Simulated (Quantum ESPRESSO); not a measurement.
# Band extrema and thermoelectric coefficients of CeO2 (invented, started as CdI2), part 5 of 7

Wanted: the gap, valleys, effective masses and constant-relaxation-time transport of CeO2 (invented, started as CdI2).

Quantum ESPRESSO 7.5; DFT PBE, scalar-relativistic, plane waves, SSSP efficiency pseudopotentials.

So far, gap on the ground-state mesh (eV): step 2 (a first look on a coarse mesh) 1.22; step 3 (relaxation) 2.30. The relaxed cell has a = 3.621, c = 5.416 Å (conventional setting).

### 7. Search between mesh points

An extremum need not lie on a mesh point. Small steps around each candidate give slope and curvature, and a Newton step moves towards the true extremum.

Input file bands.in:

```
&control
  verbosity = 'high'
   calculation = 'bands'
   prefix = 'x'
   outdir = './tmp'
   pseudo_dir = './pseudo'
/
&system
  nbnd = 21
   ibrav = 0
   nat = 3
   ntyp = 2
   ecutwfc = 60.0
   ecutrho = 480.0
   occupations = 'fixed'
/
&electrons
  diago_full_acc = .true.
  diago_thr_init = 1.0d-9
   conv_thr = 1.0d-12
   mixing_beta = 0.7
   electron_maxstep = 100
/
ATOMIC_SPECIES
 Ce    140.1160  Ce.upf
 O      15.9990  O.upf
CELL_PARAMETERS angstrom
     3.621493131    0.000000000    0.000000000
    -1.810746566    3.136305051    0.000000000
     0.000000000    0.000000000    5.416138887
ATOMIC_POSITIONS crystal
 Ce     0.000000000   0.000000000   0.000000000
 O      0.333333333   0.666666667   0.167208150
 O      0.666666667   0.333333333   0.832791850
K_POINTS crystal
 19
   0.222222222  0.222222222 -0.500000000 1
   0.254297237  0.206184715 -0.500000000 1
   0.222222222  0.250000000 -0.500000000 1
   0.222222222  0.222222222 -0.452030080 1
   0.244902683  0.230523847 -0.500000000 1
   0.244902683  0.191240137 -0.500000000 1
   0.244902683  0.210881992 -0.466080144 1
   0.244902683  0.210881992 -0.533919856 1
   0.222222222  0.241864077 -0.466080144 1
   0.222222222  0.241864077 -0.533919856 1
   0.190147207  0.238259730 -0.500000000 1
   0.222222222  0.194444444 -0.500000000 1
   0.222222222  0.222222222 -0.547969920 1
   0.199541762  0.213920597 -0.500000000 1
   0.199541762  0.253204308 -0.500000000 1
   0.199541762  0.233562453 -0.533919856 1
   0.199541762  0.233562453 -0.466080144 1
   0.222222222  0.202580367 -0.533919856 1
   0.222222222  0.202580367 -0.466080144 1
```

Launch:

```bash
$ OMP_NUM_THREADS=1 mpirun -n 4 pw.x -nk 4 -in bands.in > bands.out
```

What it wrote:

```text
[banner, memory and clock lines left out]
Program PWSCF v.7.5

     file Ce.upf: wavefunction(s)  6S 0P 5D 0D 4F 0F renormalized
     file O.upf: wavefunction(s)  2P renormalized

     Atomic positions and unit cell read from directory:
     ./tmp/x.save/

     Message from routine setup:
     using ibrav=0 with symmetry is DISCOURAGED, use correct ibrav instead

     G-vector sticks info

     bravais-lattice index     =            0
     lattice parameter (alat)  =       6.8436  a.u.
     unit-cell volume          =     415.1379 (a.u.)^3
     number of atoms/cell      =            3
     number of atomic types    =            2
     number of electrons       =        24.00
     number of Kohn-Sham states=           21
     kinetic-energy cutoff     =      60.0000  Ry
     charge density cutoff     =     480.0000  Ry
     Exchange-correlation= SLA  PW   PBX  PBC
                           (   1   4   3   4   0   0   0)

     celldm(1)=   6.843630  celldm(2)=   0.000000  celldm(3)=   0.000000
     celldm(4)=   0.000000  celldm(5)=   0.000000  celldm(6)=   0.000000

     crystal axes: (cart. coord. in units of alat)
               a(1) = (   1.000000   0.000000   0.000000 )
               a(2) = (  -0.500000   0.866025   0.000000 )
               a(3) = (   0.000000   0.000000   1.495554 )

     reciprocal axes: (cart. coord. in units 2 pi/alat)
               b(1) = (  1.000000  0.577350 -0.000000 )
               b(2) = (  0.000000  1.154701  0.000000 )
               b(3) = (  0.000000 -0.000000  0.668648 )

     PseudoPot. # 1 for Ce read from file:
     ./pseudo/Ce.upf
     Pseudo is Projector augmented-wave + core cor, Zval = 12.0
     Shape of augmentation charge: BESSEL
     Using radial grid of 1102 points,  8 beta functions with:
                l(1) =   0
                l(2) =   0
                l(3) =   1
                l(4) =   1
                l(5) =   2
                l(6) =   2
                l(7) =   3
                l(8) =   3
     Q(r) pseudized with 0 coefficients

     PseudoPot. # 2 for O  read from file:
     ./pseudo/O.upf
     Pseudo is Projector augmented-wave + core cor, Zval =  6.0
     Shape of augmentation charge: BESSEL
     Using radial grid of 1095 points,  4 beta functions with:
                l(1) =   0
                l(2) =   0
                l(3) =   1
                l(4) =   1
     Q(r) pseudized with 0 coefficients

     atomic species   valence    mass     pseudopotential
     Ce               12.00   140.11600     Ce( 1.00)
     O                 6.00    15.99900     O ( 1.00)

     12 Sym. Ops., with inversion, found

   Cartesian axes

     site n.     atom                  positions (alat units)
         1        Ce     tau(   1) = (   0.0000000   0.0000000   0.0000000  )
         2        O      tau(   2) = (  -0.0000000   0.5773503   0.2500688  )
         3        O      tau(   3) = (   0.5000000   0.2886751   1.2454853  )

   Crystallographic axes

     site n.     atom                  positions (cryst. coord.)
         1        Ce     tau(   1) = (  0.0000000  0.0000000  0.0000000  )
         2        O      tau(   2) = (  0.3333333  0.6666667  0.1672082  )
         3        O      tau(   3) = (  0.6666667  0.3333333  0.8327919  )

     number of k points=    19
                       cart. coord. in units 2pi/alat
        k(    1) = (   0.2222222   0.3849002  -0.3343242), wk =   0.1052632
        k(    2) = (   0.2542972   0.3849002  -0.3343242), wk =   0.1052632
        k(    3) = (   0.2222222   0.4169752  -0.3343242), wk =   0.1052632
        k(    4) = (   0.2222222   0.3849002  -0.3022492), wk =   0.1052632
        k(    5) = (   0.2449027   0.4075806  -0.3343242), wk =   0.1052632
        k(    6) = (   0.2449027   0.3622197  -0.3343242), wk =   0.1052632
        [...]

                       cryst. coord.
        k(    1) = (   0.2222222   0.2222222  -0.5000000), wk =   0.1052632
        k(    2) = (   0.2542972   0.2061847  -0.5000000), wk =   0.1052632
        k(    3) = (   0.2222222   0.2500000  -0.5000000), wk =   0.1052632
        k(    4) = (   0.2222222   0.2222222  -0.4520301), wk =   0.1052632
        k(    5) = (   0.2449027   0.2305238  -0.5000000), wk =   0.1052632
        k(    6) = (   0.2449027   0.1912401  -0.5000000), wk =   0.1052632
        [...]

     Dense  grid:    73685 G-vectors     FFT dimensions: (  48,  48,  72)

     Smooth grid:    26067 G-vectors     FFT dimensions: (  36,  36,  54)

     Dynamical RAM for                 wfc:       1.04 MB

     Dynamical RAM for     wfc (w. buffer):       1.04 MB

     Dynamical RAM for           str. fact:       2.25 MB

     Dynamical RAM for           local pot:       0.00 MB

     Dynamical RAM for          nlocal pot:       2.39 MB

     Dynamical RAM for                qrad:       8.44 MB

     Dynamical RAM for          rho,v,vnew:       7.17 MB

     Dynamical RAM for           G-vectors:       4.42 MB

     Dynamical RAM for          h,s,v(r/c):       0.08 MB

     Dynamical RAM for          <psi|beta>:       0.02 MB

     Dynamical RAM for                 psi:       2.09 MB

     Dynamical RAM for                hpsi:       2.09 MB

     Dynamical RAM for                spsi:       2.09 MB

     Dynamical RAM for      wfcinit/wfcrot:       2.10 MB

     Dynamical RAM for           addusdens:     157.41 MB

     The potential is recalculated from file :
     ./tmp/x.save/charge-density

     Starting wfcs are   40 randomized atomic wfcs
     Checking if some PAW data can be deallocated...
       PAW data deallocated on    2 nodes for type:  1
       PAW data deallocated on    2 nodes for type:  2

     Band Structure Calculation
     Davidson diagonalization with overlap

     Computing kpt #:     1  of     5 on this pool

     Computing kpt #:     2  of     5 on this pool

     Computing kpt #:     3  of     5 on this pool

     Computing kpt #:     4  of     5 on this pool

     Computing kpt #:     5  of     5 on this pool

     ethr =  1.00E-09,  avg # of iterations = 33.5

     End of band structure calculation

          k = 0.2222 0.3849-0.3343 (  3256 PWs)   bands (ev):

   -27.5319 -13.4204 -12.3313 -10.3985  -8.8312  -7.6999   2.5922   2.8953
     2.9865   3.6834   4.1347   4.3769   6.8340   6.8864   6.9481   7.0800
     7.1622   7.3631   7.7581  11.3372  11.4250

          k = 0.2543 0.3849-0.3343 (  3250 PWs)   bands (ev):

   -27.5235 -13.4634 -12.3485 -10.3957  -8.8588  -7.6591   2.5576   2.9456
     3.0764   3.7233   4.1275   4.3705   6.8390   6.8883   6.9417   7.0790
     7.1340   7.3646   7.7540  11.2879  11.4397

          k = 0.2222 0.4170-0.3343 (  3246 PWs)   bands (ev):

   -27.5180 -13.4689 -12.4005 -10.3924  -8.8191  -7.6758   2.5960   2.9998
     3.0721   3.7385   4.1172   4.3637   6.8425   6.8918   6.9361   7.0808
     7.1254   7.3489   7.7492  11.2580  11.4710

          k = 0.2222 0.3849-0.3022 (  3249 PWs)   bands (ev):

   -27.5319 -13.4205 -12.3312 -10.3983  -8.8311  -7.6999   2.5929   2.8920
     2.9921   3.6842   4.1308   4.3756   6.8341   6.8867   6.9481   7.0797
     7.1619   7.3628   7.7583  11.2929  11.4238

     [... levels at further points cut ...]
          k = 0.2222 0.3622-0.3116 (  3253 PWs)   bands (ev):

   -27.5425 -13.3800 -12.2832 -10.3950  -8.8472  -7.7173   2.5760   2.8102
     2.9489   3.6531   4.1355   4.3773   6.8274   6.8825   6.9585   7.0775
     7.1880   7.3778   7.7646  11.3702  11.3886

     XML data file, pseudopotentials, collected wavefunctions
```

The job ended after 5.7 s (4 MPI ranks of Arm Neoverse V2, shared host; peak memory 0.23 GiB; 22 s of CPU time).

### 8. Search between mesh points

Input file bands.in:

```
&control
  verbosity = 'high'
   calculation = 'bands'
   prefix = 'x'
   outdir = './tmp'
   pseudo_dir = './pseudo'
/
&system
  nbnd = 21
   ibrav = 0
   nat = 3
   ntyp = 2
   ecutwfc = 60.0
   ecutrho = 480.0
   occupations = 'fixed'
/
&electrons
  diago_full_acc = .true.
  diago_thr_init = 1.0d-9
   conv_thr = 1.0d-12
   mixing_beta = 0.7
   electron_maxstep = 100
/
ATOMIC_SPECIES
 Ce    140.1160  Ce.upf
 O      15.9990  O.upf
CELL_PARAMETERS angstrom
     3.621493131    0.000000000    0.000000000
    -1.810746566    3.136305051    0.000000000
     0.000000000    0.000000000    5.416138887
ATOMIC_POSITIONS crystal
 Ce     0.000000000   0.000000000   0.000000000
 O      0.333333333   0.666666667   0.167208150
 O      0.666666667   0.333333333   0.832791850
K_POINTS crystal
 19
   0.215577227  0.215577227 -0.500000000 1
   0.226268899  0.210231391 -0.500000000 1
   0.215577227  0.224836486 -0.500000000 1
   0.215577227  0.215577227 -0.484010027 1
   0.223137380  0.218344435 -0.500000000 1
   0.223137380  0.205249865 -0.500000000 1
   0.223137380  0.211797150 -0.488693381 1
   0.223137380  0.211797150 -0.511306619 1
   0.215577227  0.222124512 -0.488693381 1
   0.215577227  0.222124512 -0.511306619 1
   0.204885555  0.220923063 -0.500000000 1
   0.215577227  0.206317968 -0.500000000 1
   0.215577227  0.215577227 -0.515989973 1
   0.208017073  0.212810019 -0.500000000 1
   0.208017073  0.225904589 -0.500000000 1
   0.208017073  0.219357304 -0.511306619 1
   0.208017073  0.219357304 -0.488693381 1
   0.215577227  0.209029942 -0.511306619 1
   0.215577227  0.209029942 -0.488693381 1
```

What it wrote:

```text
[banner, memory and clock lines left out]
Program PWSCF v.7.5

     file Ce.upf: wavefunction(s)  6S 0P 5D 0D 4F 0F renormalized
     file O.upf: wavefunction(s)  2P renormalized

     Atomic positions and unit cell read from directory:
     ./tmp/x.save/

     Message from routine setup:
     using ibrav=0 with symmetry is DISCOURAGED, use correct ibrav instead

     G-vector sticks info

     bravais-lattice index     =            0
     lattice parameter (alat)  =       6.8436  a.u.
     unit-cell volume          =     415.1379 (a.u.)^3
[...]
7.1720   7.3697   7.7607  11.3604  11.4091

          k = 0.2156 0.3841-0.3343 (  3248 PWs)   bands (ev):

[...]
7.1673   7.3662   7.7594  11.3490  11.4172

          k = 0.2156 0.3734-0.3236 (  3250 PWs)   bands (ev):

[...]
7.1808   7.3715   7.7623  11.3715  11.4008

     [... levels at further points cut ...]
          k = 0.2156 0.3658-0.3268 (  3246 PWs)   bands (ev):

   -27.5427 -13.3772 -12.2864 -10.3952  -8.8411  -7.7223   2.5836   2.8135
     2.9371   3.6500   4.1370   4.3779   6.8272   6.8827   6.9583   7.0774
     7.1903   7.3759   7.7643  11.3880  11.3951

     XML data file, pseudopotentials, collected wavefunctions
```

Run time: 5.5 s. Hardware: 4 MPI ranks; peak memory 0.23 GiB; 22 s of CPU time.

[end of part 5 of 7]

[Launcher and loader lines and one remark on files are left out of these logs.]

[Logs are printed without paths, hosts, clocks, repeated set-up lines and the standing remarks that a program may print on its own settings, such as how far it seeks lower states.]

[Hosts, paths, dates, database ids (printed as entryN), source tags and the programs' standing remarks are cut or masked in the printed files.]
